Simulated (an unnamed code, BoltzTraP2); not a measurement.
# NaLuSe2 (invented, CuAu-ordered zincblende type): band edges, effective masses and transport

Aim: where do the bands of NaLuSe2 (invented, CuAu-ordered zincblende type) have their extrema, how heavy are electrons and holes, and what Seebeck coefficient follows?

Method: DFT PBEsol, scalar-relativistic, plane waves, PAW, in the unnamed code.

## Step 1: The starting structure

Symmetry: P-4m2, No. 115, tetragonal system. The conventional cell has a = 4.768 Å, b = 4.768 Å, c = 6.743 Å, α = 90.00°, β = 90.00°, γ = 90.00°. Na has 4 Se at 2.92 Å nearest. Nearest to Lu lie 4 Se at 2.92 Å. Se has 2 Na at 2.92 Å and 2 Lu at 2.92 Å nearest. Farther neighbours and most contacts between anions are not listed.

Coordinates:

```cif
data_structure
_symmetry_space_group_name_H-M 'P-4m2'
_symmetry_Int_Tables_number 115
_cell_length_a 4.7683
_cell_length_b 4.7683
_cell_length_c 6.7435
_cell_angle_alpha 90.000
_cell_angle_beta 90.000
_cell_angle_gamma 90.000
_cell_volume 153.33
loop_
_atom_site_label
_atom_site_type_symbol
_atom_site_symmetry_multiplicity
_atom_site_Wyckoff_symbol
_atom_site_fract_x
_atom_site_fract_y
_atom_site_fract_z
_atom_site_occupancy
Na1 Na 1 a 0.00000 0.00000 0.00000 1
Lu1 Lu 1 c 0.50000 0.50000 0.50000 1
Se1 Se 2 g 0.00000 0.50000 0.25000 1
```

## Step 2: A first look on a coarse mesh

A cheap first run: it tells metal from semiconductor and sets the mesh and the occupations of what follows.

Input file input.yaml:

```yaml
crystal:
  lattice:
    - [4.76834, 0.0, 0.0]
    - [0.0, 4.76834, 0.0]
    - [0.0, 0.0, 6.74345]
  atoms:
    - { symbol: Na, position: [0.0, 0.0, 0.0] }
    - { symbol: Lu, position: [0.5, 0.5, 0.5] }
    - { symbol: Se, position: [0.0, 0.5, 0.25] }
    - { symbol: Se, position: [0.5, 0.0, 0.75] }
kpoints:
  mp_grid: { grid: [4, 4, 4] }
hamiltonian:
  xc: pbesol
scf:
  occupations: { method: gaussian, width: 0.1 }
output:
  forces: true
  stress: true
  eigenvalues: true
```

Run with:

```sh
> dft run input.yaml --threads 2 --pin off --max-ram 5120MiB --backend cpu --events-out ev --progress --plain --runs-dir out
```

Numbers of over 12 decimals in the logs are rounded to 6 here.

The program printed:

```text
Engine: dft, aarch64-unknown-linux-gnu
Pseudopotentials: kind: paw
Pseudopotential: Na, paw, valence charge 9, recommended cutoff 420 eV (normal), Na.paw
Pseudopotential: Lu, paw, valence charge 25, recommended cutoff 420 eV (normal), Lu.paw
Pseudopotential: Se, paw, valence charge 16, recommended cutoff 420 eV (normal), Se.paw
Functional definition: PBEsol
  exchange = pbesol_x
  correlation = pbesol_c
Crystal: 4 atoms, lattice volume = 153.326 Å³
Basis set: ecut = 420 eV, 2983 PW (Γ), exchange–correlation on 64×64×96 points (8 copies of the dense FFT grid, shifted against one another)
Bands: 40, of which v1, the nominal top of the filled ones, is band 33 counted from 1 (32 counted from 0)
Symmetry: 8 space group operations
Space group: P-4m2 (ITA 115), of the structure as read, at distance tolerance 5.4e-5 Å
k-points: 18 of 64 (time reversal used)
Non-local potential: Na, projectors of the file, l = 0: 3, l = 1: 2, l = 2: 1
Non-local potential: Lu, projectors of the file, l = 0: 3, l = 1: 2, l = 2: 2, l = 3: 3
Non-local potential: Se, projectors of the file, l = 0: 2, l = 1: 2, l = 2: 3, l = 3: 1
PAW form: soft (Blöchl's): semilocal exchange-correlation on the pseudo side does not see the compensation charge
PAW frozen core: Na, regenerated for the run's functional, and the local potential with it (the file was generated under x = pbe(κ = 0.804, μ = 0.219515), c = pbe(β = 0.066725))
PAW frozen core: Lu, regenerated for the run's functional, and the local potential with it (the file was generated under x = pbe(κ = 0.804, μ = 0.219515), c = pbe(β = 0.066725))
PAW frozen core: Se, regenerated for the run's functional, and the local potential with it (the file was generated under x = pbe(κ = 0.804, μ = 0.219515), c = pbe(β = 0.066725))
PAW one-centre angular grid: Na, 110 points (default); XC on 64 Gauss nodes
PAW one-centre angular grid: Lu, 590 points (default); XC on 64 Gauss nodes
PAW one-centre angular grid: Se, 590 points (default); XC on 64 Gauss nodes
Initial density: superposition of atomic densities (neutral atoms: chi_scale 0, normalization atom), corrected by the library's trained network
Initial wavefunctions: pseudopotential atomic-orbital guess
Functional: x = pbesol(κ = 0.804, μ = 0.123457), c = pbesol(β = 0.046)
SCF iter   1: F=—  HF=-26940.318689 eV  |F-HF|=—  |Δ(HF+E_count)|=         —  Δρ=2.10e-3  dr2=8.75e-3  ethr=1.77e-3  ⟨swp⟩=6.5  Hψ=2801  notcnv=0
preconditioner: auto → Resta (q_TF=auto, 2.371 Å⁻¹)  ε∞=4.9  [insulator: Δε(μ)=2.025 eV  Ē_g=8.275 eV  σ=0.100 eV  W_gap=1.00  n_scr=36 (ndim 8)  ℏωp=16.4 eV  f_vac=0.299  D(μ)=0.00/eV (n_scr^D=0)  ε∞_Penn≈4.9]
SCF iter   2: F=—  HF=-26940.314831 eV  |F-HF|=—  |Δ(HF+E_count)|=   3.86e-3  Δρ=1.20e-3  dr2=3.10e-3  ethr=1.33e-5  ⟨swp⟩=3.0  Hψ=2019  notcnv=0
SCF iter   3: F=—  HF=-26940.313294 eV  |F-HF|=—  |Δ(HF+E_count)|=   1.54e-3  Δρ=8.47e-4  dr2=1.49e-3  ethr=4.70e-6  ⟨swp⟩=3.0  Hψ=1328  notcnv=0
automatic band count: iteration 3 solves 39 bands in place of 40: the levels show a gap, and the empty bands left out lie too high to hold charge; the band table lists the bands solved (type scf.n_extra_bands for more)
SCF iter   4: F=—  HF=-26940.313460 eV  |F-HF|=—  |Δ(HF+E_count)|=   1.66e-4  Δρ=4.06e-4  dr2=4.06e-4  ethr=2.26e-6  ⟨swp⟩=2.0  Hψ=792  notcnv=0
SCF iter   5: F=—  HF=-26940.313576 eV  |F-HF|=—  |Δ(HF+E_count)|=   1.17e-4  Δρ=1.07e-4  dr2=3.50e-5  ethr=6.15e-7  ⟨swp⟩=2.0  Hψ=1144  notcnv=0
SCF iter   6: F=—  HF=-26940.313577 eV  |F-HF|=—  |Δ(HF+E_count)|=   7.83e-7  Δρ=4.73e-5  dr2=9.27e-6  ethr=5.30e-8  ⟨swp⟩=2.3  Hψ=1288  notcnv=0
SCF iter   7: F=—  HF=-26940.313582 eV  |F-HF|=—  |Δ(HF+E_count)|=   4.66e-6  Δρ=1.58e-5  dr2=3.93e-7  ethr=1.40e-8  ⟨swp⟩=2.1  Hψ=1259  notcnv=0
SCF iter   8: F=—  HF=-26940.313582 eV  |F-HF|=—  |Δ(HF+E_count)|=   8.16e-7  Δρ=8.34e-6  dr2=9.61e-8  ethr=1.52e-10  ⟨swp⟩=10.4  Hψ=4381  notcnv=0
SCF iter   9: F=—  HF=-26940.313583 eV  |F-HF|=—  |Δ(HF+E_count)|=   1.17e-7  Δρ=2.46e-6  dr2=9.76e-9  ethr=1.46e-10  ⟨swp⟩=5.6  Hψ=3259  notcnv=0
SCF iter  10: F=-26940.313583 eV  HF=-26940.313583 eV  |F-HF|=9.13e-10  |Δ(HF+E_count)|=   1.01e-9  Δρ=5.76e-7  dr2=6.16e-10  ethr=1.48e-11  ⟨swp⟩=5.9  Hψ=3119  notcnv=0
SCF 1 converged in 10 iterations: F = -26940.313583 eV  dr2 = 6.16e-10
  greatest PAW one-centre occupation: 1.000 electrons in one spin orbital (limit 2), on the Se atom at site 3 (counted from 0), in its partial waves of l = 2
SCF converged after 10 iterations
Free energy (F): -26940.313583 eV
Harris-Foulkes:  -26940.313583 eV  (|F-HF|=9.13e-10)
Internal energy: -26940.313583 eV  (E = F + TS)
E sigma→0 (E₀):  -26940.313583 eV
Fermi energy:    3.922767 eV
--- Per-component energies (eV) ---
  E_band       = -1341.932972
  E_kinetic    = 766.512061
  E_local      = -16020.826662  (includes V_loc(G=0)·N_el)
  E_nonlocal   = -487.353775
  E_hartree    = 7074.302810
  E_xc         = -457.283407
  E_vxc        = -497.643678  (∫ρ·V_xc dr)
  E_paw        = -11243.517189  (= ΣΔE_a)
  E_vpaw       = 748.774571  (= ΣTr[D̂ρ^β])
  E_aug_tail   = -0.001195  (compensation charges beyond the density's cutoff)
  E_ewald      = -6575.409987
  E_core_change = 3.263762  (= ΣΔE_core)
  E_smearing   = -0.000000  (= −TS)
  E_closure    = 0.000000  (closes the sum)
  Σ components = -26940.313583   (vs F -26940.313583, Δ=0.00e0)
--- Forces (eV/Å), atoms counted from 1 ---
  atom   1  Na    -0.00000000     0.00000000     0.00000000
  atom   2  Lu    -0.00000000     0.00000000     0.00000000
  atom   3  Se    -0.00000000     0.00000000     1.40146707
  atom   4  Se     0.00000000    -0.00000000    -1.40146707
  max |Σ_I F_I| component: 2.84e-16 eV/Å
--- Stress (GPa, compression-positive) ---
       -6.142426       0.000000      -0.000000
        0.000000      -6.142426      -0.000000
       -0.000000      -0.000000      -5.587053
  P = ⅓ Tr σ = -5.9573 GPa (-59.573 kbar)
--- Band table (eV; the first three rows and the last of 18) ---
  k-point 0: bands = [... 29 lower, 2.0143, 2.3998, 2.8482, 2.8482, 4.9404, 6.1896, 6.2884, 6.7363, ... 2 higher]
  k-point 1: bands = [... 29 lower, 1.9940, 2.0817, 2.8752, 2.8752, 5.3570, 6.3724, 6.5795, 6.7406, ... 2 higher]
  k-point 2: bands = [... 29 lower, 1.9748, 1.9748, 2.9012, 2.9012, 5.6748, 6.7450, 6.8555, 7.1881, ... 2 higher]
  k-point 17: bands = [... 29 lower, 1.8982, 2.2351, 2.3727, 2.3727, 5.8438, 5.8438, 6.7349, 6.9247, ... 2 higher]
```

It took 8.8 s on 2 threads of Arm Neoverse V1, shared host; peak memory 0.41 GiB; 17 s of CPU time.

In the SCF lines HF is the Harris–Foulkes energy and dr2 the Hartree energy of the density residual, in eV; the loop may stop once dr2 is under the threshold and the program's other checks hold. Hψ counts applications of the Hamiltonian.

A gap read on the k-mesh alone can miss the band edges.

This step gave:

* free energy: -26940.3136 eV
* pressure: -5.957 GPa
* energy per atom: -6735.0784 eV
* volume per atom: 38.33 Å³
* VBM k: 0, 0, -0.5
* CBM k: 0, 0, 0
* gap on the ground-state mesh: 2.039 eV
* direct gap on the ground-state mesh: 2.092 eV

Force by atom:

| atom | x (eV/Å) | y (eV/Å) | z (eV/Å) | size |
| --- | --- | --- | --- | --- |
| Na1 | 0.00 | 0.00 | 0.00 | 0.00 |
| Lu2 | 0.00 | 0.00 | 0.00 | 0.00 |
| Se3 | 0.00 | 0.00 | 1.40 | 1.40 |
| Se4 | 0.00 | 0.00 | -1.40 | 1.40 |

The cell starts stretched (-6.0 GPa), and the mesh shows a gap of 2.04 eV.

## Step 3: Rough relaxation

The start is far from rest, so a rough relaxation on the coarse mesh comes first.

Edit input.yaml of step 2 so:

```diff
@@ -20 +20,6 @@
   eigenvalues: true
+relax:
+  adjacent_minimum: "off"
+  f_tol: 0.05
+  max_steps: 80
+  cell: { stress_tol: 0.5 }
```

The program printed:

```text
[...]
Crystal: 4 atoms, lattice volume = 153.326 Å³
Basis set: ecut = 420 eV, 2983 PW (Γ), exchange–correlation on 64×64×96 points (8 copies of the dense FFT grid, shifted against one another)
Bands: 40, of which v1, the nominal top of the filled ones, is band 33 counted from 1 (32 counted from 0)
Symmetry: 8 space group operations
[...]
k-points: 18 of 64 (time reversal used)
[...]
SCF iter   1: F=—  HF=-26940.318689 eV  |F-HF|=—  |Δ(HF+E_count)|=         —  Δρ=2.10e-3  dr2=8.75e-3  ethr=1.77e-3  ⟨swp⟩=6.5  Hψ=2801  notcnv=0
[...]
SCF iter  10: F=-26940.313583 eV  HF=-26940.313583 eV  |F-HF|=9.13e-10  |Δ(HF+E_count)|=  7.89e-10  Δρ=5.77e-7  dr2=6.19e-10  ethr=1.48e-11  ⟨swp⟩=5.9  Hψ=3139  notcnv=0
SCF 1 converged in 10 iterations: F = -26940.313583 eV  dr2 = 6.19e-10
[...]
relax step   1: F+E_penalty+E_count = -26940.31358257 eV  Δ(F+E_penalty+E_count) = +0.000e0 eV  max|allowed force component| = 1.401e0 eV/Å  Δτ_max = 0.0000 Å  P = -5.957 GPa  Ω = 153.326 Å³  (10 SCF iters, dr2 threshold 1.00e-7 eV, accepted)
Crystal: 4 atoms, lattice volume = 139.572 Å³
Basis set: ecut = 420 eV, 2725 PW (Γ), exchange–correlation on 64×64×96 points (8 copies of the dense FFT grid, shifted against one another)
[...]
iter 1 solved again at ethr=5.74e-4 eV; its pass at ethr=3.10e-3 eV (dr2=3.79e-1 eV) is discarded
[...]
SCF iter   9: F=-26941.047861 eV  HF=-26941.047861 eV  |F-HF|=3.75e-7  |Δ(HF+E_count)|=   4.70e-6  Δρ=1.09e-5  dr2=2.01e-7  ethr=6.06e-10  ⟨swp⟩=12.9  Hψ=4535  notcnv=0
SCF 2 converged in 9 iterations: F = -26941.047861 eV  dr2 = 2.01e-7
relax step   2: F+E_penalty+E_count = -26941.04786091 eV  Δ(F+E_penalty+E_count) = -7.343e-1 eV  max|allowed force component| = 2.240e-1 eV/Å  Δτ_max = 0.1996 Å  P = -2.781 GPa  Ω = 139.572 Å³  energy of the carried Pulay correction = +1.238e-3 eV  (9 SCF iters, dr2 threshold 4.00e-7 eV, accepted)
Crystal: 4 atoms, lattice volume = 127.982 Å³
Basis set: ecut = 420 eV, 2533 PW (Γ), exchange–correlation on 64×64×96 points (8 copies of the dense FFT grid, shifted against one another)
[...]
SCF iter   9: F=-26941.153966 eV  HF=-26941.153965 eV  |F-HF|=1.10e-7  |Δ(HF+E_count)|=   2.58e-8  Δρ=7.75e-6  dr2=8.64e-8  ethr=6.06e-10  ⟨swp⟩=13.6  Hψ=5075  notcnv=0
SCF 3 converged in 9 iterations: F = -26941.153966 eV  dr2 = 8.64e-8
[...]
relax step   3: F+E_penalty+E_count = -26941.15396555 eV  Δ(F+E_penalty+E_count) = -1.061e-1 eV  max|allowed force component| = 4.346e-1 eV/Å  Δτ_max = 0.0346 Å  P = +0.747 GPa  Ω = 127.982 Å³  energy of the carried Pulay correction = +2.375e-3 eV  (9 SCF iters, dr2 threshold 4.00e-7 eV, accepted)
[...]
relax step   4: F+E_penalty+E_count = -26941.18508862 eV  Δ(F+E_penalty+E_count) = -3.112e-2 eV  max|allowed force component| = 1.253e-2 eV/Å  Δτ_max = 0.0670 Å  P = +0.060 GPa  Ω = 127.348 Å³  energy of the carried Pulay correction = +2.440e-3 eV  (7 SCF iters, dr2 threshold 4.00e-7 eV, accepted)
Basis set: ecut = 420 eV, 2519 PW (Γ), exchange–correlation on 60×60×90 points (8 copies of the dense FFT grid, shifted against one another)
[...]
SCF iter   6: F=-26941.183067 eV  HF=-26941.183067 eV  |F-HF|=4.00e-11  |Δ(HF+E_count)|=   5.11e-9  Δρ=5.58e-7  dr2=3.11e-10  ethr=5.55e-12  ⟨swp⟩=5.0  Hψ=3057  notcnv=0
SCF 5 converged in 6 iterations: F = -26941.183067 eV  dr2 = 3.11e-10
relax step   5: F+E_penalty+E_count = -26941.18306737 eV  Δ(F+E_penalty+E_count) = +2.021e-3 eV  max|allowed force component| = 1.284e-2 eV/Å  Δτ_max = 0.0000 Å  P = +0.055 GPa  Ω = 127.348 Å³  stress off target by 4.69e-1 GPa  SCF on the basis re-selected at this cell (its energy is not comparable with the rows above)  (6 SCF iters)
basis re-selected at this cell: Δ(F+E_penalty+E_count) = +2.021e-3 eV, ΔP = -0.006 GPa vs the last step (what re-selecting the basis moved, of the pressure what is left beyond the Pulay correction that the steps carried, after the strain that the cell walked since its last selection, with what the two solves' SCF thresholds leave and, on support functions, any second-order correction that the steps lacked; it is no measure of the basis error at this ecutwfc). The dense FFT grid was sized anew with the basis: this SCF ran on 30×30×45 points, the steps before it on 32×32×48, so part of this shift can come from that change (see relax.cell in the input reference). [rest of the remark cut]
SCF converged after 6 iterations
Free energy (F): -26941.183067 eV
[...]
Internal energy: -26941.183067 eV  (E = F + TS)
E sigma→0 (E₀):  -26941.183067 eV
Fermi energy:    5.798553 eV
[...]
--- Forces (eV/Å), atoms counted from 1 ---
  atom   1  Na    -0.00000000    -0.00000000     0.00000000
  atom   2  Lu    -0.00000000    -0.00000000     0.00000000
  atom   3  Se     0.00000000     0.00000000    -0.01284292
  atom   4  Se     0.00000000     0.00000000     0.01284292
  max |Σ_I F_I| component: 2.55e-16 eV/Å
--- Stress (GPa, compression-positive) ---
       -0.152355       0.000000      -0.000000
        0.000000      -0.152355      -0.000000
       -0.000000      -0.000000       0.468896
  P = ⅓ Tr σ = 0.0547 GPa (0.547 kbar)
--- Band table (eV; the first three rows and the last of 18) ---
  k-point 0: bands = [... 29 lower, 3.3502, 3.5229, 4.3936, 4.3936, 7.1447, 8.2377, 8.2861, 8.9001, ... 3 higher]
  k-point 1: bands = [... 29 lower, 3.3295, 3.3295, 4.4222, 4.4222, 7.4380, 8.4620, 8.6421, 8.9045, ... 3 higher]
  k-point 2: bands = [... 29 lower, 3.3097, 3.3097, 4.4499, 4.4499, 7.6704, 8.9089, 8.9414, 9.4711, ... 3 higher]
  k-point 17: bands = [... 29 lower, 3.1817, 3.6805, 3.8733, 3.8733, 7.5146, 7.5146, 8.9416, 8.9748, ... 3 higher]
--- Relaxed structure (4 steps of the walk, 4 accepted, 1 SCFs on fresh bases) ---
  F+E_penalty+E_count = -26941.18306737 eV   max|allowed force component| = 1.284e-2 eV/Å   (the final SCF, on the basis selected at the relaxed cell)
  cell:  # Å, volume = 127.3480 Å³
    - [4.391941, 0, -2.8566401410692596e-17]
    - [0, 4.391941, 0]
    - [-4.0398985725207304e-17, 0, 6.602053]
  atoms:
    - { symbol: Na, position: [0, 0, 0] }
    - { symbol: Lu, position: [0.500000, 0.500000, 0.500000] }
    - { symbol: Se, position: [-9.728802870404955e-19, 0.500000, 0.274785] }
    - { symbol: Se, position: [0.500000, 0, 0.725215] }
```

Run time: 45 s. Hardware: 2 threads; peak memory 0.44 GiB.

Relaxation path:

| step | energy less that of the first step (eV) | largest force component (eV/Å) | pressure (GPa) | volume (Å³) |
| --- | --- | --- | --- | --- |
| 1 | 0.0000 | 1.4015 | -5.96 | 153.33 |
| 2 | -0.7343 | 0.2240 | -2.78 | 139.57 |
| 3 | -0.8404 | 0.4346 | 0.75 | 127.98 |
| 4 | -0.8715 | 0.0125 | 0.06 | 127.35 |
| 5* | -0.8695 | 0.0128 | 0.05 | 127.35 |

Relaxation steps marked * repeat the geometry before them on a plane-wave basis chosen anew for their cell, so energy and pressure can jump there.

Forces are held to the 8 operations that the run works with; a distortion that breaks them can't arise in this run.

| conventional cell, symmetrised | before | after | change |
| --- | --- | --- | --- |
| a (Å) | 4.768 | 4.392 | -7.9 % |
| b (Å) | 4.768 | 4.392 | -7.9 % |
| c (Å) | 6.743 | 6.602 | -2.1 % |
| volume (Å³/atom) | 38.33 | 31.84 | -16.9 % |

The atoms that moved most (Å, as changes of fractional coordinates times the final cell):

| atom | dx | dy | dz | length |
| --- | --- | --- | --- | --- |
| Se4 | 0.000 | 0.000 | -0.164 | 0.164 |
| Se3 | 0.000 | 0.000 | 0.164 | 0.164 |

The relaxed structure:

```cif
data_structure
_symmetry_space_group_name_H-M 'P 1'
_symmetry_Int_Tables_number 1
_cell_length_a 4.3919
_cell_length_b 4.3919
_cell_length_c 6.6021
_cell_angle_alpha 90.000
_cell_angle_beta 90.000
_cell_angle_gamma 90.000
_cell_volume 127.35
loop_
_atom_site_label
_atom_site_type_symbol
_atom_site_fract_x
_atom_site_fract_y
_atom_site_fract_z
_atom_site_occupancy
Na1 Na 0.00000 0.00000 0.00000 1
Lu2 Lu 0.50000 0.50000 0.50000 1
Se3 Se 0.00000 0.50000 0.27479 1
Se4 Se 0.50000 0.00000 0.72521 1
```

Numbers from this step:

```
free energy                         : -26941.1831 eV
pressure                            : 0.05473 GPa
energy per atom                     : -6735.2958 eV
volume per atom                     : 31.84 Å³
gap on the ground-state mesh        : 2.695 eV
direct gap on the ground-state mesh : 2.751 eV
```

The relaxation ends with a largest force component of 0.013 eV/Å and a pressure of 0.05 GPa.

[end of part 1 of 4]

[Launcher and loader lines and one remark on files are left out of these logs.]

[Logs are printed without paths, hosts, clocks, repeated set-up lines and the standing remarks that a program may print on its own settings, such as how far it seeks lower states.]

[Hosts, paths, dates, database ids (printed as entryN), source tags and the programs' standing remarks are cut or masked in the printed files.]
